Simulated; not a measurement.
# BP (model cell, started as NiAs type): phonon inputs changed

Wanted: the effect of changed and faulty phonon settings on BP (model cell, started as NiAs type).

Method: DFT PBE, scalar-relativistic, plane waves, PAW; PAW set soft_1.

The structure was built from a prototype and need not be the compound's stable phase.

## Step 1: Set-up

It takes space group P6_3/mmc (No. 194, hexagonal). Conventional cell: a = 3.066 Å, b = 3.066 Å, c = 5.077 Å, α = 90.00°, β = 90.00°, γ = 120.00°. Nearest to B lie 6 P at 2.18 Å. P has 6 B at 2.18 Å nearest. Farther neighbours are not listed.

## Step 2: Linear response at the zone centre

The cell comes from relaxations at this level that are not shown. The zone centre comes first: it holds the modes that light can see, as far as symmetry allows. No field response is asked, since the mesh shows no gap.

File input.yaml:

```yaml
crystal:
  lattice:
    - [3.066222355, 0.0, 0.0]
    - [-1.5331111775, 2.6554264531, 0.0]
    - [0.0, 0.0, 5.077006975]
  atoms:
    - { symbol: B, position: [0.0, 0.0, 0.0] }
    - { symbol: B, position: [0.0, 0.0, 0.5] }
    - { symbol: P, position: [0.3333333333, 0.6666666667, 0.25] }
    - { symbol: P, position: [0.6666666667, 0.3333333333, 0.75] }
kpoints:
  mp_grid: { grid: [15, 15, 8] }
hamiltonian:
  xc: pbe
  pseudopotentials: { kind: paw, paw: { folder: soft_1 } }
scf:
  occupations: { method: methfessel_paxton, width: 0.2 }
output:
  eigenvalues: true
phonons:
  method: dfpt
```

Command:

```console
> dft run input.yaml --threads 4 --pin off --max-ram 10240MiB --backend cpu --events-out ev --progress --plain --runs-dir out
```

Numbers of over 12 decimals in the logs are rounded to 6 here.

What it wrote:

```text
Engine: dft, aarch64-unknown-linux-gnu
Pseudopotentials: kind: paw
Pseudopotential: B, paw, valence charge 3, recommended cutoff 420 eV (normal), soft_1/B.paw
Pseudopotential: P, paw, valence charge 5, recommended cutoff 420 eV (normal), soft_1/P.paw
Functional definition: PBE
  parameter kappa = 0.804
  parameter beta = 0.066725
  exchange = pbe_x(kappa = kappa, mu = beta*pi^2/3)
  correlation = pbe_c(beta = beta)
Crystal: 4 atoms, lattice volume = 41.338 Å³
Basis set: ecut = 420 eV, 785 PW (Γ), exchange–correlation on 48×48×72 points (8 copies of the dense FFT grid, shifted against one another)
Bands: 12, of which v1, the nominal top of the filled ones, is band 8 counted from 1 (7 counted from 0)
Symmetry: 24 space group operations
k-points: 488 of 1800 (irreducible under 2 space group operations, time reversal used)
Non-local potential: B, projectors of the file, l = 0: 2, l = 1: 2, l = 2: 1
Non-local potential: P, projectors of the file, l = 0: 2, l = 1: 2, l = 2: 1
PAW form: soft (Blöchl's): semilocal exchange-correlation on the pseudo side does not see the compensation charge
PAW one-centre angular grid: B, 110 points (default); XC on 64 Gauss nodes
PAW one-centre angular grid: P, 110 points (default); XC on 64 Gauss nodes
Initial density: superposition of atomic densities (chi_scale 0.1, normalization cell, long waves kept (reshape's long-wave potential 0.00 eV rms))
Initial wavefunctions: pseudopotential atomic-orbital guess
Functional: x = pbe(κ = 0.804, μ = 0.219515), c = pbe(β = 0.066725)
SCF iter   1: F=—  HF=-1820.539953 eV  |F-HF|=—  |Δ(HF+E_count)|=         —  Δρ=5.23e-2  dr2=1.42e0  ethr=3.10e-3  ⟨swp⟩=5.4  Hψ=37452  notcnv=0
preconditioner: auto → none  [metal: Δε(μ)=0.004 eV  Ē_g=9.649 eV  σ=0.200 eV  W_gap=0.02  n_scr=2 (ndim 8)  ℏωp=23.1 eV  f_vac=0.000  D(μ)=1.11/eV (n_scr^D=2)  sad-step TF]
SCF iter   2: F=—  HF=-1820.275118 eV  |F-HF|=—  |Δ(HF+E_count)|=   2.65e-1  S|Δr|=    0.00e0  Δρ=3.09e-2  dr2=5.01e-1  ethr=3.10e-3  ⟨swp⟩=1.6  Hψ=10200  notcnv=0  defer=7
SCF iter   3: F=—  HF=-1820.133738 eV  |F-HF|=—  |Δ(HF+E_count)|=   1.41e-1  S|Δr|=    0.00e0  Δρ=1.59e-3  dr2=8.81e-4  ethr=3.10e-3  ⟨swp⟩=2.7  Hψ=11218  notcnv=0  defer=7
SCF iter   4: F=—  HF=-1820.134247 eV  |F-HF|=—  |Δ(HF+E_count)|=   5.08e-4  S|Δr|=    0.00e0  Δρ=2.97e-4  dr2=2.21e-5  ethr=5.51e-6  ⟨swp⟩=2.6  Hψ=10032  notcnv=0  defer=7
SCF iter   5: F=—  HF=-1820.134251 eV  |F-HF|=—  |Δ(HF+E_count)|=   4.34e-6  S|Δr|=    0.00e0  Δρ=3.57e-5  dr2=4.63e-7  ethr=1.38e-7  ⟨swp⟩=2.3  Hψ=9531  notcnv=0  defer=7
SCF iter   6: F=—  HF=-1820.134251 eV  |F-HF|=—  |Δ(HF+E_count)|=   1.23e-7  S|Δr|=    0.00e0  Δρ=4.37e-6  dr2=4.16e-9  ethr=2.90e-9  ⟨swp⟩=2.4  Hψ=9855  notcnv=0  defer=23
SCF iter   7: F=—  HF=-1820.134251 eV  |F-HF|=—  |Δ(HF+E_count)|=   4.15e-9  S|Δr|=    0.00e0  Δρ=3.87e-7  dr2=3.11e-11  ethr=2.60e-11  ⟨swp⟩=2.2  Hψ=9649  notcnv=0  defer=23
SCF iter   8: F=-1820.134251 eV  HF=-1820.134251 eV  |F-HF|=4.55e-13  |Δ(HF+E_count)|=  3.59e-11  S|Δr|=    0.00e0  Δρ=2.46e-8  dr2=8.72e-14  ethr=1.00e-12  ⟨swp⟩=5.6  Hψ=25543  notcnv=0
the search or the solves at the SCF's close seem to have found levels that the self-consistency loop had missed (the run counts 1). By its estimate they hold under 1e-12 electrons; where the run keeps them, the occupations were computed again with them
SCF 1 converged in 8 iterations: F = -1820.134251 eV  dr2 = 8.72e-14
  greatest PAW one-centre occupation: 0.793 electrons in one spin orbital (limit 2), on the P atom at site 3 (counted from 0), in its partial waves of l = 0
DFPT response loops at Γ: preconditioner auto → Kerker (q_TF=auto, 2.329 Å⁻¹) (partly filled bands, converged f_vac=0.000); β = 1.00, the filter's whole step (`scf.mixing.beta` (0.50) is not read by the response loops under this deck's `scf.mixing.preconditioner`; to damp them name `kerker` or `kerker_dos`, under which they read `scf.mixing.beta`, and type it under 1.00, their step now; both keys bind the ground state too); Broyden in place of MSR1
SCF converged after 8 iterations
Stability not checked: this state was not tested for a lower state beside it, because cold or Methfessel-Paxton smearing, or corrected tetrahedra, fill the levels in a way that the test cannot read (fill_not_monotonic; see scf.lower_state_search)
Free energy (F): -1820.134251 eV
Harris-Foulkes:  -1820.134251 eV  (|F-HF|=4.55e-13)
Internal energy: -1820.132741 eV  (E = F + TS)
E sigma→0 (E₀):  -1820.133874 eV
Entropy (-TS):   -0.001509 eV (-0.377 meV/atom)
Fermi energy:    11.615618 eV
--- Per-component energies (eV) ---
  E_band       = 77.498325
  E_kinetic    = 233.191629
  E_local      = -41.921975  (includes V_loc(G=0)·N_el)
  E_nonlocal   = 81.957051
  E_hartree    = 12.135540
  E_xc         = -211.802403
  E_vxc        = -200.093993  (∫ρ·V_xc dr)
  E_paw        = -1271.942175  (= ΣΔE_a)
  E_vpaw       = -19.905474  (= ΣTr[D̂ρ^β])
  E_aug_tail   = 0.000007  (compensation charges beyond the density's cutoff)
  E_ewald      = -621.750415
  E_smearing   = -0.001509  (= −TS)
  E_closure    = 0.000000  (closes the sum)
  Σ components = -1820.134251   (vs F -1820.134251, Δ=0.00e0)
--- Band table (eV; the first three rows and the last of 488) ---
  k-point 0: bands = [... 4 lower, 10.4686, 11.7867, 12.7186, 12.7186, 14.4829, 14.4829, 16.0859, 16.1855]
  k-point 1: bands = [... 4 lower, 10.5350, 11.1251, 12.6245, 12.6245, 14.4786, 14.4786, 16.1061, 16.2326]
  k-point 2: bands = [... 4 lower, 10.7309, 10.7309, 12.3377, 12.3377, 14.5569, 14.5569, 16.1589, 16.2836]
  k-point 487: bands = [... 4 lower, 4.8237, 7.1700, 8.1373, 9.4436, 10.5798, 14.3808, 16.5548, 17.5648]
--- Phonons (Γ-DFPT): 4 representative perturbations + reference, on 488 of 1800 k-points (Σ response iterations 12) ---
  k mesh reduced under 2 symmetry operations, with k and −k counted as one. Each operation leaves every solved perturbation unchanged. A smaller set is not used because it would not reduce the number of displacements times k-points to solve
  ASR residual: 8.597e-6 → 0.000e0 eV/Å²; symmetrization residual: 1.514e-6 eV/Å²
  ASR residual per site (eV/Å²): 8.60e-6 8.60e-6 6.46e-6 6.46e-6
  Γ frequencies (cm⁻¹): -440.99 -322.85 -322.85 0.00 0.00 0.00 187.12 187.12 271.01 271.01 277.85 391.89
  non-analytic LO–TO correction: not included (Born effective charges unavailable; polar crystals: no LO–TO splitting at Γ)
```

Wall time 24 s (4 threads of Arm Neoverse V1, shared host); peak memory 0.99 GiB.

Reading the cycles: dr2 is the Hartree energy of the density residual (eV), the measure of convergence; HF is the Harris–Foulkes estimate of the energy, which meets the free energy F at convergence.

This step gave:

* volume per atom: 10.33 Å³
* gap on the k-mesh: 0 eV
* sum-rule residual before enforcement: 8.60e-6 eV/Å²
* point group: 6/mmm
* highest optical mode at the zone centre (no LO-TO term): 391.9 cm⁻¹
* lowest optical zone-centre mode: -441.0 cm⁻¹

Patterns of degenerate modes are one choice out of their space. Modes at Γ, with each element's share of the kinetic energy (negative means imaginary):

```
mode  frequency (cm⁻¹)  symmetry  B %  P %
   1            -441.0       A2u   74   26
   2            -322.9       E2u  100    0
   3            -322.9       E2u  100    0
   4               0.0  acoustic   26   74
   5               0.0  acoustic   26   74
   6               0.0  acoustic   26   74
   7             187.1       E2g    0  100
   8             187.1       E2g    0  100
   9             271.0       E1u   74   26
  10             271.0       E1u   74   26
  11             277.9       B2u  100    0
  12             391.9       B1g    0  100
```

Displacements in mode 1 (-441.0 cm⁻¹), the largest set to 1:
```
B1   0.00  0.00  1.00
B2   0.00  0.00  1.00
P3   0.00  0.00 -0.35
P4   0.00  0.00 -0.35
```

Displacements in mode 7 (187.1 cm⁻¹), the largest set to 1:
```
B1   0.00  0.00  0.00
B2   0.00  0.00  0.00
P3  -1.00 -0.04  0.00
P4   1.00  0.04  0.00
```

Before it was imposed, the acoustic sum rule was missed by 8.6e-6 eV/Å². Small misses are needed for a sound result but don't prove that mesh and cutoff are converged. The lowest optical mode is imaginary, 441.0i cm⁻¹, so the energy falls along it.

## Step 3: Phonons on a q mesh

Stability and thermal properties need the whole zone. Linear response on a 3×3×2 q mesh gives force constants as far as a supercell of that size would.

input.yaml: that of step 2 with these lines changed.

```diff
@@ -21 +21,9 @@
   method: dfpt
+  qmesh: [3, 3, 2]
+  temperatures: { t_max: 1000, t_step: 50 }
+  qpath:
+    path:
+      - [[0.0, 0.0, 0.0], [0.5, 0.0, 0.0], [0.33333333, 0.33333333, 0.0], [0.0, 0.0, 0.0], [0.0, 0.0, 0.5], [0.5, 0.0, 0.5], [0.33333333, 0.33333333, 0.5], [0.0, 0.0, 0.5]]
+      - [[0.5, 0.0, 0.5], [0.5, 0.0, 0.0]]
+      - [[0.33333333, 0.33333333, 0.5], [0.33333333, 0.33333333, 0.0]]
+    npoints: 10
```

What it wrote:

```text
Warning: phonons: the dynamical matrix that this run interpolates holds no multipole term above the dipole-dipole one, and a site of this crystal is no centre of inversion, so its interpolated transverse optical and acoustic branches and sound speeds can stay off near Gamma, and the density of states and the thermodynamics with them. What a run solves at a wave vector of phonons.qpoints, Gamma apart, where the deck admits one, is free of this, and under fd what a larger phonons.supercell samples
[...]
Crystal: 4 atoms, lattice volume = 41.338 Å³
Basis set: ecut = 420 eV, 785 PW (Γ), exchange–correlation on 48×48×72 points (8 copies of the dense FFT grid, shifted against one another)
Bands: 12, of which v1, the nominal top of the filled ones, is band 8 counted from 1 (7 counted from 0)
Symmetry: 24 space group operations
k-points: 135 of 1800
[...]
SCF iter   1: F=—  HF=-1820.539962 eV  |F-HF|=—  |Δ(HF+E_count)|=         —  Δρ=5.23e-2  dr2=1.42e0  ethr=3.10e-3  ⟨swp⟩=5.3  Hψ=10267  notcnv=0
[...]
SCF iter   8: F=-1820.134251 eV  HF=-1820.134251 eV  |F-HF|=1.36e-12  |Δ(HF+E_count)|=  3.75e-11  S|Δr|=    0.00e0  Δρ=2.47e-8  dr2=8.78e-14  ethr=1.00e-12  ⟨swp⟩=5.8  Hψ=7135  notcnv=0
SCF 1 converged in 8 iterations: F = -1820.134251 eV  dr2 = 8.78e-14
[...]
iter 1 solved again at ethr=2.06e-7 eV; its pass at ethr=3.10e-3 eV (dr2=3.29e-5 eV) is discarded
SCF iter   1: F=—  HF=-1820.134251 eV  |F-HF|=—  |Δ(HF+E_count)|=         —  Δρ=2.55e-7  dr2=3.47e-11  ethr=2.06e-7  ⟨swp⟩=3.1  Hψ=15591  notcnv=0
eigensolver tolerance schedule: the retry pair's looser diagonalisation over-reported the residual by 947954.20 of it (diagonalisation noise at an unbounded share of the residual, at the tolerance the schedule requests for it); recorded, not acted on — ethr = c·dr2/N_el stays at c = 1.0e-1
[...]
SCF iter   2: F=—  HF=-1820.134251 eV  |F-HF|=—  |Δ(HF+E_count)|=   4.74e-7  S|Δr|=    0.00e0  Δρ=1.93e-7  dr2=2.15e-11  ethr=1.00e-12  ⟨swp⟩=3.3  Hψ=3855  notcnv=0
SCF iter   3: F=-1820.134251 eV  HF=-1820.134251 eV  |F-HF|=4.09e-12  |Δ(HF+E_count)|=  4.77e-12  S|Δr|=    0.00e0  Δρ=1.05e-7  dr2=6.21e-12  ethr=1.00e-12  ⟨swp⟩=1.5  Hψ=4880  notcnv=0
SCF 2 converged in 3 iterations: F = -1820.134251 eV  dr2 = 6.21e-12
phonons: the bands overlap, so this run is a metal and interpolates without the dipole-dipole term. If the crystal is really an insulator or semiconductor, its LO-TO splitting is missing
NSCF: frozen V_eff on 135 k-points
WARN: eigensolver did not converge in 2 slots of this pass, the one above among them; of largest residual over every band (k=41): 1 band(s) unlocked (lowest unlocked band 11, counted from 0; max residual 9.48e-6 eV among the unlocked bands, 9.48e-6 eV over every band); of lowest unlocked band (k=41): band 11
[...]
DFPT response loops at q = (0, 0, 0) (fractional): preconditioner auto → Kerker (q_TF=auto, 2.329 Å⁻¹) (partly filled bands, converged f_vac=0.000); β = 1.00, the filter's whole step (`scf.mixing.beta` (0.50) is not read by the response loops under this deck's `scf.mixing.preconditioner`; to damp them name `kerker` or `kerker_dos`, under which they read `scf.mixing.beta`, and type it under 1.00, their step now; both keys bind the ground state too); Broyden in place of MSR1
[...]
SCF converged after 8 iterations
[...]
Free energy (F): -1820.134251 eV
[...]
Internal energy: -1820.132741 eV  (E = F + TS)
E sigma→0 (E₀):  -1820.133874 eV
Entropy (-TS):   -0.001509 eV (-0.377 meV/atom)
Fermi energy:    11.615618 eV
[...]
--- Band table (eV; the first three rows and the last of 135) ---
  k-point 0: bands = [... 4 lower, 10.4686, 11.7867, 12.7186, 12.7186, 14.4829, 14.4829, 16.0859, 16.1855]
  k-point 1: bands = [... 4 lower, 10.5350, 11.1251, 12.6245, 12.6245, 14.4786, 14.4786, 16.1061, 16.2326]
  k-point 2: bands = [... 4 lower, 10.7309, 10.7309, 12.3377, 12.3377, 14.5569, 14.5569, 16.1589, 16.2836]
  k-point 134: bands = [... 4 lower, 3.8438, 3.8438, 11.5991, 11.5991, 11.8920, 11.8920, 13.9488, 13.9488]
--- Phonons (Γ-DFPT): 4 representative perturbations + reference (Σ response iterations 12) ---
  ASR residual: 9.439e-6 → 0.000e0 eV/Å²; symmetrization residual: 1.253e-7 eV/Å²
  ASR residual per site (eV/Å²): 9.44e-6 9.44e-6 5.14e-6 5.14e-6
[...]
--- Phonons (arbitrary-q DFPT): 6 irreducible q on the 3×3×2 mesh ---
  q = [0.0000, 0.0000, 0.0000] (star 1, of the zone-centre solve; hermiticity 2.16e-8, symmetrization 5.05e-15): -440.99 -322.85 -322.85 -0.00 -0.00 0.00 187.12 187.12 271.01 271.01 277.85 391.89
  q = [0.0000, 0.0000, -0.5000] (star 1, 4 solved perturbations in 1135 linear systems a pass and spin channel, the states on 488 of 1800 k-point pairs; hermiticity 5.67e-8, symmetrization 2.01e-11): -220.21 -220.21 -129.00 -129.00 -129.00 -129.00 260.44 260.44 260.44 260.44 285.40 285.40
[...]
sum rule: each row above includes the acoustic sum rule's correction from the zone centre's row sums; it moved no ω² by more than (0.49 cm⁻¹)²
  mesh force constants: q→R imaginary residual 0.00e0; ASR residual 9.439e-6 → 0.000e0 eV/Å²; symmetrization residual 3.553e-15 eV/Å²
  interpolated dispersion: 93 rows × 12 modes
  density of states and harmonic sums: on the 24×24×12 q-mesh, interpolated from the force constants of a 3×3×2 supercell (no non-analytic term)
  largest difference from the sums on the solved wave vectors: F 1.17e-1 eV, S 1.65e-4 and C_V 4.85e-5 eV/K
  zero-point energy: 0.159282 eV/cell   skipped modes (ω ≤ 0): 805, of them read as no rigid motion or as one in doubt: 802 (1.771e0 modes/cell left out, lowest -440.99 cm⁻¹)   left out of the sums: 1.48e-1 of the cell's modes: C_V's classical limit lies that fraction below 3 k_B per atom; for a crystal, a wire or a layer, F and S can be off by more, and a phonons.interpolated_qmesh denser along its periods is the remedy for the sampling
```

Elapsed: 2.8 min, on 4 threads; peak memory 1.3 GiB; 11 min of CPU time.

This step gave:

```
sum-rule residual before enforcement                    : 9.44e-6 eV/Å²
lowest frequency on the path                            : -441.0 cm⁻¹
highest frequency on the path or at a solved wavevector : 489.3 cm⁻¹
lowest mode on the q mesh (acoustic modes at Γ apart)   : -441.0 cm⁻¹
```

Frequencies (cm⁻¹) solved at each irreducible wavevector; negative means imaginary. Frequencies by wavevector, by row:

```
q in reciprocal lattice units  star  mode 1  mode 2  mode 3  mode 4  mode 10  mode 11  mode 12
                        0 0 0     1    -441  -322.9  -322.9       0      271    277.9    391.9
                     0 0 -0.5     1  -220.2  -220.2    -129    -129    260.4    285.4    285.4
                   0 0.3333 0     6    -378   -61.4    82.2   131.8    340.4    381.4    453.5
                0 0.3333 -0.5     6  -197.7  -197.7    78.5    78.5    313.3    372.7    372.7
              0.3333 0.3333 0     2    -399   121.3   121.3   151.4    364.8    364.8    365.1
           0.3333 0.3333 -0.5     2  -168.9  -168.9    88.7    88.7    342.3    418.3    418.3
```

Symmetry leaves 6 wavevectors to solve. The lowest mode among them, the acoustic zeros apart, lies at Γ and is imaginary, 441.0i cm⁻¹, so the energy falls along it.

(Continued in part 2 of 2.)

[Logs are printed without paths, hosts, clocks, repeated set-up lines and the standing remarks that a program may print on its own settings, such as how far it seeks lower states.]

[Hosts, paths, dates, database ids (printed as entryN), source tags and the programs' standing remarks are cut or masked in the printed files.]
